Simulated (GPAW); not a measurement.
# Cl/W(100): dipole along the normal against field, fitted and tested on a withheld row

System: Cl/W(100), 5 W and 1 Cl in the cell. Cell as run: a = 3.160, b = 3.160, c = 23.870 Å, angles 90.0, 90.0, 90.0°, 6 atoms. From the study “Screening of a field by Cl/W(100)”.

Method: GPAW, PAW setups; slab in vacuum, relaxation; induced dipole against applied field (GPAW 26.7.0). Settings shared by all rows: cutoff 400 eV. The in-plane lattice was kept as typed, which isn't the functional's own and leaves some strain; spin-orbit coupling and temperature are left out.

Results; the value marked ? is withheld:

| field (V/Å) | dipole along the normal (e·Å) |
| --- | --- |
| -0.2 | -0.1795 |
| -0.1 | -0.1189 |
| -0.05 | -0.0886 |
| 0 | -0.0582 |
| 0.05 | -0.0279 |
| 0.1 | 0.0025 |
| 0.2 | ? |
| 0.3 | 0.1244 |

Q: Choose a law, fit it, and give the withheld dipole along the normal (field = 0.2 V/Å).

**Law.** In a weak field the induced dipole is proportional to the field, so the points should lie on a straight line whose intercept is the permanent dipole. In symbols, p = c0 + c1 F, with dipole along the normal in e·Å.

**Fit.** Least squares on 7 rows: the means are 0.0142857 for F and -0.0494571 for the value; the sums about the means are Sxx = 0.153571 and Sxy = 0.0933407. So c1 = Sxy/Sxx = 0.6078 and c0 = -0.0494571 − c1 × 0.0142857 = -0.05814.

| field (V/Å) | computed | fit | computed − fit |
| --- | --- | --- | --- |
| -0.2 | -0.1795 | -0.17970 | 0.00020 |
| -0.1 | -0.1189 | -0.11892 | 0.00002 |
| -0.05 | -0.0886 | -0.08853 | -0.00007 |
| 0 | -0.0582 | -0.05814 | -0.00006 |
| 0.05 | -0.0279 | -0.02775 | -0.00015 |
| 0.1 | 0.0025 | 0.00264 | -0.00014 |
| 0.3 | 0.1244 | 0.12420 | 0.00020 |

The slope, 0.608 e Å²/V, is the response of the cell; times 14.40 eV Å it is a polarisability volume α of 8.75 Å³. Over the cell's area of 9.986 Å², 4πα/A = 11 Å, which in a slab model is d (1 − 1/ε).

**Prediction.** At field = 0.2 V/Å the law predicts 0.06342 e·Å. The computed value is 0.0633 e·Å, 0.00012 below the prediction (0.2 % of it). The row lies between fitted rows, so this is an interpolation. The miss is about equal to the rms residual of the fit, 0.00014.

Wall times in the study that this comes from, which may hold more runs than are used here (GPAW, whole script, PBE, W5Cl, 6 atoms, k-mesh 10×10, cutoff 400 eV): 8 runs, 3 to 7.5 min each, on 1 thread of Arm Neoverse V1, shared host.

[Hosts, paths, dates, database ids (printed as entryN), source tags and the programs' standing remarks are cut or masked in the printed files.]
